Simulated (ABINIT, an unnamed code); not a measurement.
BH3 (Pm-3m): zone-centre phonons. The structure is cubic, space group Pm-3m (No. 221). Conventional cell: a = 2.787 Å, b = 2.787 Å, c = 2.787 Å, α = 90.00°, β = 90.00°, γ = 90.00°. Nearest to B lie 6 H at 1.39 Å. Nearest to H lie 2 B at 1.39 Å. Farther neighbours are not listed. The calculation used DFT LDA, scalar-relativistic, plane waves, PseudoDojo norm-conserving pseudopotentials in ABINIT 10.8.3, with cutoff 42 Ha, 12×12×12 k-mesh, ecutsm 3 Ha, nonlocal form spherical harmonics, fermi-dirac occupations, smearing width 0.01 Ha, q point (0, 0, 0), tolvrs 1.00e-10 in one of its runs. The space group after relaxation is Pm-3m. The volume per atom is 5.41 Å³. The highest optical zone-centre mode (no LO-TO term) is 1600 cm⁻¹. The lowest optical zone-centre mode is 405.2 cm⁻¹ and the imaginary optical modes at the zone centre (no q mesh in this session) are none. At the LDA level the optical modes of BH3 (Pm-3m) at the zone centre run from 405 to 1600 cm⁻¹. These are harmonic frequencies: anharmonic shifts and widths and the lattice's thermal expansion are left out. The structure was built from a prototype and need not be the compound's stable phase. In a metal the frequencies hang on the k mesh and the smearing, most of all near Kohn anomalies.

```xyz
4
Lattice="2.7870 0.0000 0.0000 0.0000 2.7870 0.0000 0.0000 0.0000 2.7870" Properties=species:S:1:pos:R:3 pbc="T T T"
B     0.0000    0.0000    0.0000
H     1.3935    0.0000    0.0000
H     0.0000    1.3935    0.0000
H     0.0000    0.0000    1.3935
```

Wall times in the study that this comes from, which may hold more runs than are used here (LDA, BH3, 4 atoms), on shared hosts:

| program | run | k-mesh | cutoff | hardware | wall time |
| --- | --- | --- | --- | --- | --- |
| unnamed code | SCF | 6×6×6 | 1142.9 eV | 2 threads of Arm Neoverse N1 | 1.2 s |
| unnamed code | cell relaxation | 6×6×6 | 1142.9 eV | 2 threads of Arm Neoverse N1 | 7.9 s |
| unnamed code | cell relaxation | 12×12×12 | 1142.9 eV | 2 threads of Arm Neoverse N1 | 9.1 s |

Each time is that of one step. Some steps read the files of earlier runs, which need not all be listed here.

[Host names and launcher messages were left out of these logs when they were recorded.]

[Logs are printed without paths, hosts, clocks, repeated set-up lines and the standing remarks that a program may print on its own settings, such as how far it seeks lower states.]

[Hosts, paths, dates, database ids (printed as entryN), source tags and the programs' standing remarks are cut or masked in the printed files.]
